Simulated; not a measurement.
# HfGe2N4 bilayer (AB) in a perpendicular field

Aim: how the HfGe2N4 bilayer (AB) screens a field along its normal, and what the field does to its bands. A positive field points along +c.

Calculated with an electronic-structure code; plane-wave DFT, PBE-D3(BJ), built-in PAW, in the first sound run; inputs show where later runs differ.

## (1) Set-up

The cell holds 14 atoms: 8 N, 4 Ge and 2 Hf. Cell: a = 3.020 Å, b = 3.020 Å, c = 68.394 Å, α = 90.0°, β = 90.0°, γ = 120.0°. Regions: layer 1: HfGe2N4, 7 atoms (4 N, 2 Ge and 1 Hf); layer 2: HfGe2N4, 7 atoms (4 N, 2 Ge and 1 Hf). Vacuum lies along c.

As a file:

```xyz
14
Lattice="3.0200 0.0000 0.0000 -1.5100 2.6154 0.0000 0.0000 0.0000 68.3939" Properties=species:S:1:pos:R:3
N     0.0000    0.0000   24.8500
Ge    0.0000    1.7436   25.4378
N     0.0000    1.7436   27.2778
Hf    0.0000    0.0000   28.7235
N     0.0000    1.7436   30.1692
Ge    0.0000    1.7436   32.0092
N     0.0000    0.0000   32.5970
N     0.0000    1.7436   35.7970
Ge    1.5100    0.8718   36.3847
N     1.5100    0.8718   38.2247
Hf    0.0000    1.7436   39.6704
N     1.5100    0.8718   41.1162
Ge    1.5100    0.8718   42.9562
N     0.0000    1.7436   43.5439
```

## (2) Relaxation

The starting cell is a guess, so the in-plane lattice and the atoms are relaxed first, with the slab cut off from its images along the normal.

Contents of input.yaml:

```yaml
crystal:
  lattice:
    - [3.02, 0.0, 0.0]
    - [-1.51, 2.6153967194, 0.0]
    - [0.0, 0.0, 68.3939162295]
  atoms:
    - { symbol: "N", position: [0.0, 0.0, 0.3633364102] }
    - { symbol: Ge, position: [0.3333333333, 0.6666666667, 0.3719302173] }
    - { symbol: "N", position: [0.3333333333, 0.6666666667, 0.3988331949] }
    - { symbol: Hf, position: [0.0, 0.0, 0.4199712583] }
    - { symbol: "N", position: [0.3333333333, 0.6666666667, 0.4411093216] }
    - { symbol: Ge, position: [0.3333333333, 0.6666666667, 0.4680122992] }
    - { symbol: "N", position: [0.0, 0.0, 0.4766061064] }
    - { symbol: "N", position: [0.3333333333, 0.6666666667, 0.5233938936] }
    - { symbol: Ge, position: [0.6666666667, 0.3333333333, 0.5319877008] }
    - { symbol: "N", position: [0.6666666667, 0.3333333333, 0.5588906784] }
    - { symbol: Hf, position: [0.3333333333, 0.6666666667, 0.5800287417] }
    - { symbol: "N", position: [0.6666666667, 0.3333333333, 0.6011668051] }
    - { symbol: Ge, position: [0.6666666667, 0.3333333333, 0.6280697827] }
    - { symbol: "N", position: [0.3333333333, 0.6666666667, 0.6366635898] }
  periodic: [true, true, false]
kpoints:
  mp_grid: { grid: [12, 12, 1] }
hamiltonian:
  xc: pbe
  dispersion: d3bj
scf:
  occupations: { method: fermi_dirac, width: 0.05 }
  convergence: { dr2_threshold: 1.0e-09 }
relax:
  f_tol: 0.004
  max_steps: 90
  cell: {}
output:
  write_potential: true
  write_density: true
  volumetric_format: npy
```

Command:

```sh
$ dft run input.yaml --threads 4 --pin off --max-ram 12288MiB --backend cpu --events-out ev --progress --plain --runs-dir out
```

Numbers of over 12 decimals in the logs are rounded to 6 here.

The program printed:

```text
Warning: relax.cell: scf.convergence.dr2_threshold = 1e-9 eV is looser than the 1.70038937929e-10 eV advised for a relaxation that steers and ends on the stress (1e-10 eV for each atom of the cell: 14, times the square of relax.cell.stress_2d_tol = 0.05 N/m over 28.7 Å (the atoms' height at the walk's start and 5 Å past either face), 1.743e-2 GPa, over a crystal's default 0.05). What an SCF threshold leaves in a stress goes as its square root, and in the free energy as the threshold itself, and one threshold admits the most on a small cell: [figures from the program's tests cut] Set scf.convergence.dr2_threshold to 1.70038937929e-10 eV or tighter. [rest of the remark cut]
Engine: dft, x86_64-unknown-linux-gnu
Pseudopotentials: kind: paw
Pseudopotential: N, paw, valence charge 5, recommended cutoff 420 eV (normal), N.paw
Pseudopotential: Ge, paw, valence charge 14, recommended cutoff 420 eV (normal), Ge.paw
Pseudopotential: Hf, paw, valence charge 26, recommended cutoff 420 eV (normal), Hf.paw
Functional definition: PBE
  parameter kappa = 0.804
  parameter beta = 0.066725
  exchange = pbe_x(kappa = kappa, mu = beta*pi^2/3)
  correlation = pbe_c(beta = beta)
Crystal: 14 atoms, lattice volume = 540.209 Å³
Basis set: ecut = 420 eV, 10357 PW (Γ), exchange–correlation on 48×48×960 points (8 copies of the dense FFT grid, shifted against one another)
Bands: 89, of which v1, the nominal top of the filled ones, is band 74 counted from 1 (73 counted from 0)
Symmetry: 6 space group operations
Space group: P3m1 (ITA 156), of the structure as read, at distance tolerance 8.1e-5 Å
k-points: 19 of 144 (time reversal used)
Non-local potential: N, projectors of the file, l = 0: 2, l = 1: 2, l = 2: 1
Non-local potential: Ge, projectors of the file, l = 0: 2, l = 1: 2, l = 2: 3, l = 3: 1
Non-local potential: Hf, projectors of the file, l = 0: 3, l = 1: 2, l = 2: 2, l = 3: 3
PAW form: soft (Blöchl's): semilocal exchange-correlation on the pseudo side does not see the compensation charge
PAW one-centre angular grid: N, 110 points (default); XC on 64 Gauss nodes
PAW one-centre angular grid: Ge, 590 points (default); XC on 64 Gauss nodes
PAW one-centre angular grid: Hf, 590 points (default); XC on 64 Gauss nodes
Initial density: superposition of atomic densities (neutral atoms: chi_scale 0, normalization atom), corrected by the library's trained network
Initial wavefunctions: pseudopotential atomic-orbital guess
Functional: x = pbe(κ = 0.804, μ = 0.219515), c = pbe(β = 0.066725)
SCF iter   1: F=—  HF=-51701.161676 eV  |F-HF|=—  |Δ(HF+E_count)|=         —  Δρ=4.91e-3  dr2=1.71e-1  ethr=1.77e-3  ⟨swp⟩=11.0  Hψ=9931  notcnv=0  defer=115
preconditioner: auto → Resta (q_TF=auto, 2.199 Å⁻¹)  ε∞=2.0  [insulator: Δε(μ)=0.772 eV  Ē_g=19.435 eV  σ=0.050 eV  W_gap=1.00  n_scr=46 (ndim 8)  ℏωp=19.2 eV  f_vac=0.685  D(μ)=0.00/eV (n_scr^D=0)  ε∞_Penn≈2.0  vacuum switching on, ρ_ref=2.7e-2 e/Å³]
SCF iter   2: F=—  HF=-51701.162070 eV  |F-HF|=—  |Δ(HF+E_count)|=   3.94e-4  Δρ=3.75e-3  dr2=2.04e-1  ethr=1.15e-4  ⟨swp⟩=3.9  Hψ=4254  notcnv=0  defer=137
SCF iter   3: F=—  HF=-51701.151886 eV  |F-HF|=—  |Δ(HF+E_count)|=   1.02e-2  Δρ=1.98e-3  dr2=1.29e-1  ethr=1.15e-4  ⟨swp⟩=3.7  Hψ=2937  notcnv=0  defer=137
SCF iter   4: F=—  HF=-51701.143619 eV  |F-HF|=—  |Δ(HF+E_count)|=   8.27e-3  Δρ=9.82e-4  dr2=6.52e-3  ethr=8.69e-5  ⟨swp⟩=2.9  Hψ=2305  notcnv=0  defer=137
SCF iter   5: F=—  HF=-51701.144399 eV  |F-HF|=—  |Δ(HF+E_count)|=   7.80e-4  Δρ=4.66e-4  dr2=2.06e-3  ethr=4.40e-6  ⟨swp⟩=3.2  Hψ=3785  notcnv=0  defer=137
SCF iter   6: F=—  HF=-51701.144279 eV  |F-HF|=—  |Δ(HF+E_count)|=   1.20e-4  Δρ=1.69e-4  dr2=1.24e-4  ethr=1.39e-6  ⟨swp⟩=3.2  Hψ=2772  notcnv=0  defer=137
SCF iter   7: F=—  HF=-51701.144312 eV  |F-HF|=—  |Δ(HF+E_count)|=   3.31e-5  Δρ=9.96e-5  dr2=1.73e-4  ethr=8.37e-8  ⟨swp⟩=3.5  Hψ=3827  notcnv=0  defer=137
SCF iter   8: F=—  HF=-51701.144317 eV  |F-HF|=—  |Δ(HF+E_count)|=   4.74e-6  Δρ=6.00e-5  dr2=6.69e-5  ethr=8.37e-8  ⟨swp⟩=2.7  Hψ=2067  notcnv=0  defer=137
SCF iter   9: F=—  HF=-51701.144270 eV  |F-HF|=—  |Δ(HF+E_count)|=   4.64e-5  Δρ=2.59e-5  dr2=9.96e-6  ethr=4.52e-8  ⟨swp⟩=2.7  Hψ=2410  notcnv=0  defer=137
SCF iter  10: F=—  HF=-51701.144392 eV  |F-HF|=—  |Δ(HF+E_count)|=   1.22e-4  Δρ=7.37e-6  dr2=5.99e-7  ethr=6.73e-9  ⟨swp⟩=3.2  Hψ=3015  notcnv=0  defer=137
SCF iter  11: F=—  HF=-51701.144392 eV  |F-HF|=—  |Δ(HF+E_count)|=   9.22e-8  Δρ=4.15e-6  dr2=1.34e-7  ethr=4.05e-10  ⟨swp⟩=3.3  Hψ=3784  notcnv=0  defer=137
SCF iter  12: F=—  HF=-51701.144392 eV  |F-HF|=—  |Δ(HF+E_count)|=   9.43e-9  Δρ=1.83e-6  dr2=1.06e-8  ethr=9.05e-11  ⟨swp⟩=3.2  Hψ=2990  notcnv=0  defer=137
SCF iter  13: F=—  HF=-51701.144392 eV  |F-HF|=—  |Δ(HF+E_count)|=   3.73e-8  Δρ=9.73e-7  dr2=1.79e-8  ethr=7.18e-12  ⟨swp⟩=3.5  Hψ=3961  notcnv=0  defer=137
SCF iter  14: F=—  HF=-51701.144392 eV  |F-HF|=—  |Δ(HF+E_count)|=   1.04e-9  Δρ=4.64e-7  dr2=3.98e-9  ethr=7.18e-12  ⟨swp⟩=2.9  Hψ=2786  notcnv=0  defer=137
SCF iter  15: F=—  HF=-51701.144392 eV  |F-HF|=—  |Δ(HF+E_count)|=  3.57e-10  Δρ=2.39e-7  dr2=1.05e-9  ethr=2.69e-12  ⟨swp⟩=3.4  Hψ=3430  notcnv=0  defer=137
SCF iter  16: F=-51701.144392 eV  HF=-51701.144392 eV  |F-HF|=2.57e-9  |Δ(HF+E_count)|=  8.15e-10  Δρ=8.88e-8  dr2=6.67e-11  ethr=1.00e-12  ⟨swp⟩=11.5  Hψ=12795  notcnv=0
SCF 1 converged in 16 iterations: F = -51701.144392 eV  dr2 = 6.67e-11
  greatest PAW one-centre occupation: 0.999 electrons in one spin orbital (limit 2), on the Ge atom at site 1 (counted from 0), in its partial waves of l = 2
relax step   1: F+E_penalty+E_count = -51701.14439231 eV  Δ(F+E_penalty+E_count) = +0.000e0 eV  max|allowed force component| = 4.087e0 eV/Å  Δτ_max = 0.0000 Å  P = +34.337 N/m  Ω = 540.209 Å³  fix = [c, alpha, beta]  reactions: c +0.000 N/m  (16 SCF iters, accepted)
Crystal: 14 atoms, lattice volume = 561.691 Å³
Basis set: ecut = 420 eV, 10921 PW (Γ), exchange–correlation on 48×48×960 points (8 copies of the dense FFT grid, shifted against one another)
Initial density: handed on by an earlier stage of this run
Initial wavefunctions: those handed on with the density
iter 1 solved again at ethr=1.54e-3 eV; its pass at ethr=3.10e-3 eV (dr2=2.28e0 eV) is discarded
SCF iter   1: F=—  HF=-51703.921551 eV  |F-HF|=—  |Δ(HF+E_count)|=         —  Δρ=1.94e-2  dr2=2.29e0  ethr=1.54e-3  ⟨swp⟩=4.9  Hψ=10410  notcnv=0  defer=18
[...]
relax step  12: F+E_penalty+E_count = -51703.67355419 eV  Δ(F+E_penalty+E_count) = +1.156e-3 eV  max|allowed force component| = 2.482e-2 eV/Å  Δτ_max = 0.0076 Å  P = -0.383 N/m  Ω = 581.924 Å³  energy of the carried Pulay correction = -1.672e-3 eV  fix = [c, alpha, beta]  reactions: c -0.000 N/m  (11 SCF iters, accepted)
relax step  13: F+E_penalty+E_count = -51703.67420915 eV  Δ(F+E_penalty+E_count) = -6.550e-4 eV  max|allowed force component| = 1.019e-3 eV/Å  Δτ_max = 0.0060 Å  P = -0.005 N/m  Ω = 581.442 Å³  energy of the carried Pulay correction = -1.229e-3 eV  fix = [c, alpha, beta]  reactions: c -0.000 N/m  (11 SCF iters, accepted)
iter 1 solved again at ethr=6.80e-8 eV; its pass at ethr=3.10e-3 eV (dr2=1.01e-4 eV) is discarded
SCF iter   1: F=—  HF=-51703.670044 eV  |F-HF|=—  |Δ(HF+E_count)|=         —  Δρ=1.05e-4  dr2=1.37e-6  ethr=6.80e-8  ⟨swp⟩=7.4  Hψ=19242  notcnv=0
preconditioner: auto → Resta (q_TF=auto, 2.172 Å⁻¹)  ε∞=1.9  [insulator: Δε(μ)=1.341 eV  Ē_g=19.322 eV  σ=0.050 eV  W_gap=1.00  n_scr=46 (ndim 8)  ℏωp=18.5 eV  f_vac=0.703  D(μ)=0.00/eV (n_scr^D=0)  ε∞_Penn≈1.9  vacuum switching on, ρ_ref=2.7e-2 e/Å³]
SCF iter   2: F=—  HF=-51703.673186 eV  |F-HF|=—  |Δ(HF+E_count)|=   3.14e-3  Δρ=5.24e-5  dr2=3.79e-7  ethr=9.29e-10  ⟨swp⟩=4.2  Hψ=4694  notcnv=0
SCF iter   3: F=—  HF=-51703.675201 eV  |F-HF|=—  |Δ(HF+E_count)|=   2.01e-3  Δρ=8.24e-6  dr2=2.59e-7  ethr=2.56e-10  ⟨swp⟩=4.3  Hψ=4291  notcnv=0
SCF iter   4: F=—  HF=-51703.675319 eV  |F-HF|=—  |Δ(HF+E_count)|=   1.17e-4  Δρ=1.16e-6  dr2=2.40e-8  ethr=1.75e-10  ⟨swp⟩=3.5  Hψ=3775  notcnv=0
SCF iter   5: F=—  HF=-51703.675323 eV  |F-HF|=—  |Δ(HF+E_count)|=   3.66e-6  Δρ=2.96e-7  dr2=2.10e-9  ethr=1.62e-11  ⟨swp⟩=3.1  Hψ=3178  notcnv=0
iter 6 met the thresholds in force, and the SCF goes on: an eigenvalue changes by 1.81 meV, over its tolerance of 1.13 meV (output.eigenvalues, Limitations)
SCF iter   6: F=-51703.675323 eV  HF=-51703.675323 eV  |F-HF|=1.79e-7  |Δ(HF+E_count)|=   2.34e-7  Δρ=1.71e-7  dr2=3.02e-10  ethr=1.00e-12  ⟨swp⟩=21.1  Hψ=15086  notcnv=0
SCF iter   7: F=-51703.675323 eV  HF=-51703.675323 eV  |F-HF|=4.05e-8  |Δ(HF+E_count)|=   1.43e-7  Δρ=7.75e-8  dr2=7.32e-11  ethr=1.00e-12  ⟨swp⟩=10.9  Hψ=12017  notcnv=0
SCF 14 converged in 7 iterations: F = -51703.675323 eV  dr2 = 7.32e-11
relax step  14: F+E_penalty+E_count = -51703.67532296 eV  Δ(F+E_penalty+E_count) = -1.114e-3 eV  max|allowed force component| = 9.887e-4 eV/Å  Δτ_max = 0.0000 Å  P = +0.002 N/m  Ω = 581.442 Å³  fix = [c, alpha, beta]  reactions: c +0.000 N/m  stress off target by 1.99e-3 N/m on what of the cell is left free  SCF on the basis re-selected at this cell (its energy is not comparable with the rows above)  (7 SCF iters)
basis re-selected at this cell: Δ(F+E_penalty+E_count) = -1.114e-3 eV, ΔP = +0.007 N/m vs the last step (what re-selecting the basis moved, of the pressure what is left beyond the Pulay correction that the steps carried, after the strain that the cell walked since its last selection, with what the two solves' SCF thresholds leave and, on support functions, any second-order correction that the steps lacked; it is no m [...]
WARN: The output density's exchange-correlation potential varies sharply where the density is thin. Do not read a vacuum level from v_tot or v_xc, or from such a field of the output density. On a cell that repeats whose density bears no net charge and no dipole along the vacuum's axis use v_es (v_loc + v_h of the components); under efield.dipole_correction with no amplitude use v_es + v_field, which holds any externa [...]
SCF converged after 7 iterations
an eigenvalue changed by more than its tolerance at an iteration that met the thresholds in force, so the SCF went on 1 time: the last check found none over its tolerance
Free energy (F): -51703.675323 eV
Harris-Foulkes:  -51703.675323 eV  (|F-HF|=4.05e-8)
Internal energy: -51703.675323 eV  (E = F + TS)
E sigma→0 (E₀):  -51703.675323 eV
Entropy (-TS):   -0.000000 eV (-0.000 meV/atom)
Fermi energy:    -5.879475 eV
--- Per-component energies (eV) ---
  E_band       = -3238.913966
  E_kinetic    = 2341.120485
  E_local      = -2510423.645075  (includes V_loc(G=0)·N_el)
  E_nonlocal   = -428.354926
  E_hartree    = 1252632.022692
  E_xc         = -1382.727162
  E_vxc        = -1402.290157  (∫ρ·V_xc dr)
  E_paw        = -22971.278289  (= ΣΔE_a)
  E_vpaw       = 1410.203674  (= ΣTr[D̂ρ^β])
  E_aug_tail   = 0.001714  (compensation charges beyond the density's cutoff)
  E_ewald      = 1228532.501953
  E_disp       = -3.316716  (pairwise vdW)
  E_smearing   = -0.000000  (= −TS)
  E_closure    = 0.000000  (closes the sum)
  Σ components = -51703.675323   (vs F -51703.675323, Δ=0.00e0)
--- Forces (eV/Å), atoms counted from 1 ---
  atom   1  N      0.00000000    -0.00000000     0.00028639
  atom   2  Ge    -0.00000000     0.00000000    -0.00016643
  atom   3  N      0.00000000    -0.00000000     0.00024732
  atom   4  Hf     0.00000000    -0.00000000     0.00046401
  atom   5  N      0.00000000    -0.00000000     0.00040952
  atom   6  Ge     0.00000000     0.00000000     0.00098878
  atom   7  N     -0.00000000    -0.00000000     0.00052746
  atom   8  N      0.00000000    -0.00000000    -0.00061472
  atom   9  Ge     0.00000000     0.00000000    -0.00095007
  atom  10  N      0.00000000    -0.00000000    -0.00035849
  atom  11  Hf     0.00000000    -0.00000000    -0.00051192
  atom  12  N      0.00000000    -0.00000000    -0.00020494
  atom  13  Ge     0.00000000     0.00000000     0.00016367
  atom  14  N      0.00000000    -0.00000000    -0.00027902
  max |Σ_I F_I| component: 1.56e-6 eV/Å
--- 2D stress c σ (N/m, compression-positive) ---
        0.001990       0.000000       0.000000
        0.000000       0.001990      -0.000000
        0.000000      -0.000000       0.000000
  P = ½ c Tr σ = 0.0020 N/m
--- Band table (eV; the first three rows and the last of 19) ---
  k-point 0: bands = [... 70 lower, -7.3296, -7.2499, -7.2499, -6.6900, -5.2697, -4.9445, -4.1964, -3.9703, ... 11 higher]
  k-point 1: bands = [... 70 lower, -7.4050, -7.3547, -7.0551, -6.6111, -4.7701, -4.4837, -3.8311, -3.5974, ... 11 higher]
  k-point 2: bands = [... 70 lower, -7.6259, -7.6173, -7.0336, -6.6822, -4.2145, -3.9876, -3.3999, -3.2154, ... 11 higher]
  k-point 18: bands = [... 70 lower, -7.6252, -7.4100, -6.9258, -6.7007, -4.3445, -4.1163, -1.8951, -1.6650, ... 11 higher]
  the weakly bound empty levels are not read free of the cell's end (no_gap_told)
--- Relaxed structure (12 steps of the walk, 11 accepted, 2 SCFs on fresh bases) ---
  F+E_penalty+E_count = -51703.67532296 eV   max|allowed force component| = 9.887e-4 eV/Å   (the final SCF, on the basis selected at the relaxed cell)
  cell:  # Å, volume = 581.4417 Å³
    - [3.133135, 0.0, 0]
    - [-1.566567, 2.713374, 0]
    - [0, 0, 68.3939162295]
  atoms:
    - { symbol: N, position: [7.431015393997381e-17, 8.392158667357926e-18, 0.372789] }
    - { symbol: Ge, position: [0.333333, 0.666667, 0.381237] }
    - { symbol: N, position: [0.333333, 0.666667, 0.408573] }
    - { symbol: Hf, position: [6.404956837310048e-17, 5.460562791108389e-18, 0.426394] }
    - { symbol: N, position: [0.333333, 0.666667, 0.444203] }
    - { symbol: Ge, position: [0.333333, 0.666667, 0.471516] }
    - { symbol: N, position: [5.320492504311682e-17, 2.3620932682559298e-18, 0.479827] }
    - { symbol: N, position: [0.333333, 0.666667, 0.520122] }
    - { symbol: Ge, position: [0.666667, 0.333333, 0.528490] }
    - { symbol: N, position: [0.666667, 0.333333, 0.555805] }
    - { symbol: Hf, position: [0.333333, 0.666667, 0.573617] }
    - { symbol: N, position: [0.666667, 0.333333, 0.591436] }
    - { symbol: Ge, position: [0.666667, 0.333333, 0.618772] }
    - { symbol: N, position: [0.333333, 0.666667, 0.627219] }
```

Run time: 8.8 min. Hardware: 4 threads of Intel Xeon Platinum 8488C (Sapphire Rapids), shared host; peak memory 1.9 GiB; 34 min of CPU time.

Relaxation path:

```csv
step,energy less that of the first step (eV),largest force component (eV/Å),volume (Å³)
1,0.0000,4.0873,540.21
2,-2.2477,0.3906,561.69
3,-2.4204,0.2587,576.72
4,-2.4586,0.1168,580.88
5,-2.4691,0.1045,579.66
6,-2.4620,0.1244,582.10
7,-2.4711,0.1707,580.17
8,-2.4739,0.0053,580.00
9,-2.4740,0.0053,580.11
10,-2.4740,0.0018,580.09
11*,-2.5303,0.0031,580.09
12,-2.5292,0.0248,581.92
13,-2.5298,0.0010,581.44
14*,-2.5309,0.0010,581.44
```

Relaxation steps marked * repeat the geometry before them on a plane-wave basis chosen anew for their cell, so energy and pressure can jump there. Relaxation step 6 was tried and not accepted.

Forces are held to the 6 operations that the run works with; a distortion that breaks them can't arise in this run.

```csv
cell as run,before,after,change
a (Å),3.020,3.133,+3.7 %
b (Å),3.020,3.133,+3.7 %
```

The atoms that moved most (Å, along periodic axes as changes of fractional coordinates times the final cell, across vacuum about the mean position):

```csv
atom,dx,dy,dz,length
N3,0.000,0.000,0.666,0.666
N12,0.000,0.000,-0.666,0.666
N1,0.000,0.000,0.646,0.646
N14,0.000,0.000,-0.646,0.646
Ge2,0.000,0.000,0.637,0.637
Ge13,0.000,0.000,-0.636,0.636
Hf4,0.000,0.000,0.439,0.439
Hf11,0.000,0.000,-0.439,0.439
```

The relaxed structure:

```xyz
14
Lattice="3.1331 0.0000 0.0000 -1.5666 2.7134 0.0000 0.0000 0.0000 68.3939" Properties=species:S:1:pos:R:3
N     0.0000    0.0000   25.4965
Ge    0.0000    1.8089   26.0743
N     0.0000    1.8089   27.9439
Hf    0.0000    0.0000   29.1628
N     0.0000    1.8089   30.3808
Ge    0.0000    1.8089   32.2488
N     0.0000    0.0000   32.8173
N     0.0000    1.8089   35.5732
Ge    1.5666    0.9045   36.1455
N     1.5666    0.9045   38.0137
Hf    0.0000    1.8089   39.2319
N     1.5666    0.9045   40.4506
Ge    1.5666    0.9045   42.3202
N     0.0000    1.8089   42.8980
```

The lattice constant a goes from 3.020 to 3.133 Å.

(Continued in part 2 of 4.)

[Logs are printed without paths, hosts, clocks, repeated set-up lines and the standing remarks that a program may print on its own settings, such as how far it seeks lower states.]

[Hosts, paths, dates, database ids (printed as entryN), source tags and the programs' standing remarks are cut or masked in the printed files.]

[Maps of the electrostatic potential energy from the program leave out the sawtooth potential of an applied field or a dipole correction, so their vacuum need not be flat; planar profiles and work functions include it.]
